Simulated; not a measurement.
# Scatterers in a linear Li chain, part 4 of 6

Wanted: T(E), conductance and thermopower of the chain with each of a few defects.

DFT PBE, plane waves, PAW; relaxation of a chain's period (the session's first sound run).

So far, conductance of the junction (G₀): step 5 (the open system, 15 atoms, spin collinear) 4.5e-7. Also channels at the energy nearest the Fermi level, one spin: step 3 (the perfect wire) 1.

### 7. Relaxation of the scattering region, 15 atoms, spin collinear, defect OO set into the chain

This step: DFT PBE, plane waves, PAW; relaxation of a junction in a chain, ends held.

System of this step: linear Li chain, OO set into the chain. The cell holds 15 atoms: 13 Li and 2 O. Its edges and angles: a = 7.500 Å, b = 7.500 Å, c = 41.754 Å, α = 90.0°, β = 90.0°, γ = 90.0°. Regions: held atoms, 7 atoms (7 Li); free atoms, 8 atoms (6 Li and 2 O). Vacuum lies along a and b. The structure's axis is c.

8 atoms at the defect are free to relax, while 7 stay where the perfect chain has them, so that the ends still repeat as a lead.

The input, input.yaml:

```yaml
crystal:
  lattice:
    - [7.5, 0.0, 0.0]
    - [0.0, 7.5, 0.0]
    - [0.0, 0.0, 41.7535893772]
  atoms:
    - { symbol: Li, position: [0.5, 0.5, 0.0] }
    - { symbol: Li, position: [0.5, 0.5, 0.07212349] }
    - { symbol: Li, position: [0.5, 0.5, 0.144246979] }
    - { symbol: Li, position: [0.5, 0.5, 0.216370469] }
    - { symbol: Li, position: [0.5, 0.5, 0.288493958] }
    - { symbol: Li, position: [0.5, 0.5, 0.360617448] }
    - { symbol: Li, position: [0.5, 0.5, 0.432740937] }
    - { symbol: Li, position: [0.5, 0.5, 0.567259063] }
    - { symbol: Li, position: [0.5, 0.5, 0.639382552] }
    - { symbol: Li, position: [0.5, 0.5, 0.711506042] }
    - { symbol: Li, position: [0.5, 0.5, 0.783629531] }
    - { symbol: Li, position: [0.5, 0.5, 0.855753021] }
    - { symbol: Li, position: [0.5, 0.5, 0.92787651] }
    - { symbol: O, position: [0.52, 0.5, 0.476880855], spin: 0.3 }
    - { symbol: O, position: [0.48, 0.5, 0.508015903], spin: 0.3 }
magnetization:
  spin_polarized: true
kpoints:
  mp_grid: { grid: [1, 1, 2] }
scf:
  occupations: { method: fermi_dirac, width: 0.05 }
hamiltonian:
  xc: pbe
relax:
  constraints: [{ sites: [0, 1, 2, 3, 10, 11, 12] }]
  f_tol: 0.03
  max_steps: 40
```

On the command line:

```
> dft run input.yaml --threads 4 --pin off --max-ram 8192MiB --backend cpu --events-out ev --progress --plain --runs-dir out
```

Numbers of over 12 decimals in the logs are rounded to 6 here.

What it wrote:

```text
Engine: dft, x86_64-unknown-linux-gnu
Pseudopotentials: kind: paw
Pseudopotential: Li, paw, valence charge 3, recommended cutoff 420 eV (normal), Li.paw
Pseudopotential: O, paw, valence charge 6, recommended cutoff 420 eV (normal), O.paw
Functional definition: PBE
  parameter kappa = 0.804
  parameter beta = 0.066725
  exchange = pbe_x(kappa = kappa, mu = beta*pi^2/3)
  correlation = pbe_c(beta = beta)
Crystal: 15 atoms, lattice volume = 2348.639 Å³
Basis set: ecut = 420 eV, 45899 PW (Γ), exchange–correlation on 108×108×576 points (8 copies of the dense FFT grid, shifted against one another)
Bands: 41, of which v1, the nominal top of the filled ones, is band 26 counted from 1 (25 counted from 0)
Symmetry: 2 space group operations
Space group: Pm (ITA 6), of the structure as read, at distance tolerance 1.3e-4 Å
Magnetic group: BNS 6.18 (UNI 25), of the structure as read, at distance tolerance 1.3e-4 Å
k-points: 2
Non-local potential: Li, projectors of the file, l = 0: 3, l = 1: 2, l = 2: 1
Non-local potential: O, projectors of the file, l = 0: 2, l = 1: 2, l = 2: 1
PAW form: soft (Blöchl's): semilocal exchange-correlation on the pseudo side does not see the compensation charge
PAW one-centre angular grid: Li, 110 points (default); XC on 64 Gauss nodes
PAW one-centre angular grid: O, 110 points (default); XC on 64 Gauss nodes
Initial density: superposition of atomic densities (neutral atoms: chi_scale 0, normalization atom)
Starting moments: Σ|m| = 0.6 μB on 2 of 15 sites
Initial wavefunctions: pseudopotential atomic-orbital guess
Functional: x = pbe(κ = 0.804, μ = 0.219515), c = pbe(β = 0.066725)
SCF iter   1: F=—  HF=-3785.384226 eV  |F-HF|=—  |Δ(HF+E_count)|=         —  Δρ=1.42e-2 (↑1.03e-2 ↓1.42e-2)  dr2=2.46e1  dr2_m=1.50e-1  M=0.005 μB ∫|m|=0.074 μB  β_m=0.30  ethr=3.10e-3  ⟨swp⟩=16.0  Hψ=1276  notcnv=0  defer=2
preconditioner: auto → LDOS  [metal: Δε(μ)=0.214 eV  Ē_g=1.937 eV  σ=0.050 eV  W_gap=0.49  n_scr=122 (ndim 8)  ℏωp=2.5 eV  f_vac=0.380  D(μ)=11.43/eV (n_scr^D=32)]
spin=Collinear: LDOS preconditioning applied to the charge; magnetization (m = ρ↑ − ρ↓) channel mixes plain (no charge-response kernel on spin).
SCF iter   2: F=—  HF=-3780.610481 eV  |F-HF|=—  |Δ(HF+E_count)|=    4.77e0  Δρ=1.44e-2 (↑9.17e-3 ↓1.44e-2)  dr2=4.60e1  dr2_m=2.12e-1  M=1.008 μB ∫|m|=1.016 μB  β_m=1.00  ethr=3.10e-3  ⟨swp⟩=3.2  Hψ=359  notcnv=0  defer=4
SCF iter   3: F=—  HF=-3781.801726 eV  |F-HF|=—  |Δ(HF+E_count)|=    1.19e0  Δρ=1.21e-2 (↑4.06e-3 ↓1.21e-2)  dr2=1.54e1  dr2_m=4.18e-1  M=0.008 μB ∫|m|=0.132 μB  β_m=0.30  ethr=3.10e-3  ⟨swp⟩=2.0  Hψ=224  notcnv=0  defer=4
[...]
relax step  35: F+E_penalty+E_count = -3783.06115771 eV  Δ(F+E_penalty+E_count) = -2.577e-2 eV  max|allowed force component| = 1.105e-1 eV/Å  Δτ_max = 0.1951 Å  (16 SCF iters, dr2 threshold 1.07e-5 eV, accepted)
relax step  40: F+E_penalty+E_count = -3783.19718107 eV  Δ(F+E_penalty+E_count) = -2.837e-2 eV  max|allowed force component| = 1.074e-1 eV/Å  Δτ_max = 0.1950 Å  (19 SCF iters, accepted)
Step failed. What follows is not a result of the run: it is the report of the last solve that finished, which converged after 19 SCF iterations.
Magnetization: 0.0838 μB (25.5419 up, 25.4581 down)
Absolute magnetization: 3.9850 μB (∫|ρ↑−ρ↓|, with the PAW one-centre terms)
Spin contamination: 1.3385 ħ² per cell (⟨S²⟩ above its minimum at these occupations)
Per-site moments (μB) at R_I (Å): [(-0.000689168, 1.242209), (-0.00193215, 1.242208), (0.00664814, 1.242208), (-0.044462, 1.242209), (0.00968232, 1.230163), (0.0087104, 1.230163), (-0.000129047, 0.716396), (-0.000207638, 0.715622), (-0.00505845, 1.248293), (-0.00772605, 1.248293), (0.046041, 1.242209), (-0.00468821, 1.242208), (0.00514592, 1.242208), (0.023553, 0.642211), (0.023527, 0.642211)]
Free energy (F): -3783.197181 eV
Harris-Foulkes:  -3783.197181 eV  (|F-HF|=7.59e-10)
Internal energy: -3783.111612 eV  (E = F + TS)
E sigma→0 (E₀):  -3783.154397 eV
Entropy (-TS):   -0.085569 eV (-5.705 meV/atom)
Fermi energy:    -2.375285 eV
--- Per-component energies (eV) ---
  E_band       = -1475.828813
  E_kinetic    = 606.407442
  E_local      = -5641.344103  (includes V_loc(G=0)·N_el)
  E_nonlocal   = -336.226347
  E_hartree    = 2232.991443
  E_xc         = -264.063627
  E_vxc        = -337.546912  (∫ρ·V_xc dr)
  E_paw        = -587.213668  (= ΣΔE_a)
  E_vpaw       = -233.106395  (= ΣTr[D̂ρ^β])
  E_aug_tail   = 0.004916  (compensation charges beyond the density's cutoff)
  E_ewald      = 206.332332
  E_smearing   = -0.085569  (= −TS)
  E_closure    = 0.000000  (closes the sum)
  Σ components = -3783.197181   (vs F -3783.197181, Δ=0.00e0)
--- Forces (eV/Å), atoms counted from 1 ---
  atom   1  Li    -0.00002605     0.00000000     0.00040392
  atom   2  Li     0.00149641     0.00000000    -0.01243910
  atom   3  Li    -0.01820073     0.00000000     0.03219411
  atom   4  Li     0.05673987     0.00000000     0.14000062
  atom   5  Li    -0.02839861     0.00000000    -0.03104745
  atom   6  Li    -0.00907114     0.00000000    -0.10735278
  atom   7  Li     0.02004689     0.00000000     0.01890926
  atom   8  Li    -0.02177348     0.00000000    -0.02097313
[...]
atom  12  Li    -0.01465905     0.00000000    -0.01978208
  atom  13  Li     0.00129094     0.00000000     0.01035831
  atom  14  O     -0.02356023     0.00000000     0.01360184
  atom  15  O      0.02228551     0.00000000    -0.01500038
  max |Σ_I F_I| component: 1.38e-5 eV/Å
End of that report.
Error: geometry relaxation did not converge after 40 steps: max|allowed force component| = 1.07e-1 eV/Å (threshold 3.0e-2). Raise `relax.max_steps` over both its present limit and 40, loosen `relax.f_tol`, or start from a geometry closer to equilibrium. Where this run's directory can be resumed (`checkpoint.write`), a resume goes on for up to `relax.max_steps` more
```

Wall time 6.3 min (4 threads of Intel Xeon Platinum 8488C (Sapphire Rapids), shared host); peak memory 2.8 GiB.

No converged result was reached; the numbers in the log don't describe the system.

The program's message: “Error: geometry relaxation did not converge after 40 steps: max|allowed force component| = 1.07e-1 eV/Å (threshold 3.0e-2). Raise `relax.max_steps` over both its present limit and 40, loosen `relax.f_ …”

### 8. The open system, 15 atoms, spin collinear (run 2)

This step: DFT PBE, plane waves, PAW; transmission of a junction in a chain.

The transmission is computed for this geometry in the same way.

The input, input.yaml:

```yaml
crystal:
  lattice:
    - [7.5, 0.0, 0.0]
    - [0.0, 7.5, 0.0]
    - [0.0, 0.0, 41.7535893772]
  atoms:
    - { symbol: Li, position: [0.5, 0.5, 0.0] }
    - { symbol: Li, position: [0.5, 0.5, 0.0721234999] }
    - { symbol: Li, position: [0.5, 0.5, 0.1442469759] }
    - { symbol: Li, position: [0.5, 0.5, 0.2163704758] }
    - { symbol: Li, position: [0.2836209333, 0.5, 0.2827845744] }
    - { symbol: Li, position: [0.6546533333, 0.5, 0.3084673484] }
    - { symbol: Li, position: [0.5254716, 0.5, 0.4612378789] }
    - { symbol: Li, position: [0.4249518667, 0.5, 0.5333534992] }
    - { symbol: Li, position: [0.6340450667, 0.5, 0.7096372657] }
    - { symbol: Li, position: [0.2399833333, 0.5, 0.7252123099] }
    - { symbol: Li, position: [0.5, 0.5, 0.7836295391] }
    - { symbol: Li, position: [0.5, 0.5, 0.8557530151] }
    - { symbol: Li, position: [0.5, 0.5, 0.927876515] }
    - { symbol: O, position: [0.5760061333, 0.5, 0.5018576202], spin: 0.3 }
    - { symbol: O, position: [0.3746422667, 0.5, 0.4927986386], spin: 0.3 }
magnetization:
  spin_polarized: true
kpoints:
  mp_grid: { grid: [1, 1, 3] }
scf:
  occupations: { method: fermi_dirac, width: 0.05 }
hamiltonian:
  xc: pbe
output:
  transmission:
    e_range: [-2, 2]
    de: 0.035
    kmesh: [1, 1]
    reduced_basis: true
    leads: [[12, 0]]
  dos: { projected: true, e_range: [-4, 3] }
  write_potential: true
  write_density: true
  volumetric_format: npy
```

What it wrote:

```text
[...]
Crystal: 15 atoms, lattice volume = 2348.639 Å³
Basis set: ecut = 420 eV, 45899 PW (Γ)
Bands: 41, of which v1, the nominal top of the filled ones, is band 26 counted from 1 (25 counted from 0)
Symmetry: 2 space group operations
[...]
k-points: 2 of 3 (time reversal used)
[...]
Starting moments: Σ|m| = 0.6 μB on 2 of 15 sites
[...]
SCF iter   1: F=—  HF=-3794.933858 eV  |F-HF|=—  |Δ(HF+E_count)|=         —  Δρ=2.23e-2 (↑1.73e-2 ↓2.23e-2)  dr2=9.39e1  dr2_m=1.42e-1  M=0.000 μB ∫|m|=0.078 μB  β_m=0.30  ethr=3.10e-3  ⟨swp⟩=18.8  Hψ=1255  notcnv=0
[...]
SCF iter  53: F=-3783.197184 eV  HF=-3783.197184 eV  |F-HF|=2.46e-10  |Δ(HF+E_count)|=  1.00e-11  Δρ=5.56e-8 (↑4.18e-8 ↓5.56e-8)  dr2=2.64e-10  dr2_m=1.85e-11  M=0.046 μB ∫|m|=3.972 μB  ethr=1.00e-12  ⟨swp⟩=1.0  Hψ=480  notcnv=0
SCF 1 converged in 53 iterations: F = -3783.197184 eV  dr2 = 2.64e-10
[...]
the search or the solves at the SCF's close seem to have found levels that the self-consistency loop had missed (the run counts 1). By its estimate they hold under 1e-12 electrons; where the run keeps them, the occupations were computed again with them
WARN: the net moment that the starting moments add up to was not kept: the SCF closed with a net magnetisation of 4.6e-2 μB in size, at most 0.1 of the 0.6 μB that the starting moments add up to as vectors. Its absolute magnetisation is 4.0e0 μB, where they sum to 0.6 μB in size (2 sites): that figure counts also what cancels out within the cell. The system's net moment may be that small; this SCF shows only that its start led to no larger one. To try another start: change the starting moments (crystal.atoms[].spin, magnetization.per_species, magnetization.initial_magnetization, or on a non-collinear deck that types none of these the spinor_matrix: [rest of the remark cut]
transmission: 104 of 624 steps passed
transmission: 156 of 624 steps passed
[...]
transmission: 624 of 624 steps passed
WARN: The output density's exchange-correlation potential varies sharply where the density is thin. Do not read a vacuum level from v_tot or v_xc, or from such a field of the output density. On a cell that repeats whose density bears no net charge and no dipole along the vacuum's axis use v_es (v_loc + v_h of the components); under efield.dipole_correction with no amplitude use v_es + v_field, which holds any externa [...]
SCF converged after 53 iterations
Magnetization: 0.0464 μB (25.5232 up, 25.4768 down)
Absolute magnetization: 3.9855 μB (∫|ρ↑−ρ↓|, with the PAW one-centre terms)
[...]
Per-site moments (μB) at R_I (Å): [(0.000687105, 1.242208), (0.0019328, 1.242208), (-0.00664955, 1.242208), (0.044467, 1.242209), (-0.00968043, 1.230162), (-0.00870832, 1.230162), (-0.000245794, 0.716396), (-0.000168499, 0.715622), (0.00506152, 1.248293), (0.007732, 1.248293), (-0.046044, 1.242208), (0.00468336, 1.242208), (-0.00514409, 1.242208), (0.023599, 0.642211), (0.023641, 0.642211)]
Free energy (F): -3783.197184 eV
[...]
Internal energy: -3783.111612 eV  (E = F + TS)
E sigma→0 (E₀):  -3783.154398 eV
Entropy (-TS):   -0.085572 eV (-5.705 meV/atom)
Fermi energy:    -2.375352 eV
[...]
--- Band table (eV) ---
  k-point 0 ↑: bands = [... 22 lower, -3.0215, -2.8478, -2.5995, -2.3822, -1.8398, -1.7477, -1.5154, -1.3046, ... 11 higher]
  k-point 1 ↑: bands = [... 22 lower, -3.0215, -2.8478, -2.5995, -2.3822, -1.8396, -1.7478, -1.5161, -1.3042, ... 11 higher]
  k-point 0 ↓: bands = [... 22 lower, -3.0217, -2.8557, -2.5000, -2.3860, -1.8323, -1.6697, -1.5398, -1.3628, ... 11 higher]
  k-point 1 ↓: bands = [... 22 lower, -3.0217, -2.8557, -2.5000, -2.3860, -1.8320, -1.6702, -1.5401, -1.3623, ... 11 higher]
--- Transmission ---
  basis      : 497 plane waves across, 52 finite elements along
  points     : 1, standing for a mesh of 1 x 1
[...]
filled         : 45.5 meV under the level at which it is neutral
    channels       : 1.000000e0 up, 1.000000e0 down
[...]
junction   : crystal 0 to crystal 0, 1.51 to 40.25 Å
    transmission   : 1.442613e-7 up, 1.446381e-7 down
[...]
conductance    : 7.4285e6 S/m² at 300 K (7.4425e6 on every other energy)
[...]
resistance     : 1.3462e5 Ω µm² beyond half of each lead's own
```

Run time: 2.1 min. Hardware: 4 threads; peak memory 2.5 GiB; 7.1 min of CPU time.

This step gave:

- energy at zero smearing: -3783.1544 eV
- total moment: 0.04638 μB
- absolute moment: 3.985 μB
- transmission at the energy nearest the Fermi level, spin up: 1.44e-7
- transmission at the energy nearest the Fermi level, spin down: 1.45e-7
- step of the lead's Hamiltonian: 29.5 meV
- conductance of the junction: 5.39e-8 G₀

The transmission by energy, zero at the Fermi level:

| energy (eV) | spin up | spin down |
| --- | --- | --- |
| -2.000 | 0 | 0 |
| -1.790 | 0 | 0 |
| -1.615 | 0 | 0 |
| -1.405 | 0 | 0 |
| -1.195 | 0 | 0 |
| -0.985 | 0 | 0 |
| -0.810 | 0 | 0 |
| -0.600 | 3.9e-11 | 8.5e-11 |
| -0.390 | 8.0e-11 | 9.1e-11 |
| -0.215 | 2.2e-10 | 2.8e-10 |
| -0.005 | 1.4e-7 | 1.4e-7 |
| 0.205 | 6.3e-9 | 8.8e-9 |
| 0.415 | 5.4e-8 | 9.2e-8 |
| 0.590 | 1.2e-5 | 3.0e-5 |
| 0.800 | 2.3e-6 | 4.1e-7 |
| 1.010 | 1.2e-4 | 5.1e-6 |
| 1.185 | 6.2e-4 | 4.1e-4 |
| 1.395 | 1.2e-4 | 1.2e-5 |
| 1.605 | 0 | 0 |
| 1.815 | 0.00379 | 0.00429 |
| 1.885 | 0.251 | 0.303 |
| 1.920 | 0.371 | 0.0992 |

The open channels of the lead by energy, zero at the Fermi level:

| energy (eV) | spin up | spin down |
| --- | --- | --- |
| -0.810 | 0 | 0 |
| -0.600 | 1 | 1 |
| -0.390 | 1 | 1 |
| -0.215 | 1 | 1 |
| -0.005 | 1 | 1 |
| 0.205 | 1 | 1 |
| 0.415 | 1 | 1 |
| 0.590 | 1 | 1 |
| 0.800 | 1 | 1 |
| 1.010 | 1 | 1 |
| 1.185 | 1 | 1 |
| 1.395 | 1 | 1 |
| 1.605 | 0 | 0 |
| 1.815 | 2 | 2 |

Projected DOS an atom over height of the atomic layer and energy from the Fermi level. Layers: Li Li Li Li Li Li Li O2 Li Li Li Li Li Li (hydrogen named only where alone); broadened by a Gaussian of 0.15 eV, since few k-points sample the long cell.

Ten even steps from '_' (0.00 states/eV) to '@' (2.33 states/eV), each cell a mean:
```
__......**--..__..::--____..
::......--..______++@@__..::
----::____..______..::__::::
::::--::__..______..__::--::
..__....__..__________..::..
______--__::__::__..__--____
______==__::__@@__::__==____
--::==::__..__++__..__::==::
**####::__..______..__::####
++==--__________________--++
______--**==__..____________
______--**==__%%__====--____
______________++__++++==____
____________________________
____________________________
____________________________
____________________________
____________________________
____________________________
______________::____________
______________@@____________
______________==____________
```
Columns: height of the atomic layer (Å) from 0 to 38.7 (not evenly spaced); rows upwards: energy from the Fermi level (eV) from -3.98 to 1.47.

The conductance is 5.4e-8 G₀, with 1 spin-up and 1 spin-down channels open in the lead. At its weakest place the cell's atoms lie 7.53 Å apart, against 3.01 Å in the perfect wire: the wire is cut there, and this is tunnelling through vacuum. The lead's Hamiltonian steps by 29.5 meV, which the program calls too much for a lead. The largest term of the program's error estimate is 40 %.

(Continued in part 5 of 6.)

[Logs are printed without paths, hosts, clocks, repeated set-up lines and the standing remarks that a program may print on its own settings, such as how far it seeks lower states.]

[Hosts, paths, dates, database ids (printed as entryN), source tags and the programs' standing remarks are cut or masked in the printed files.]
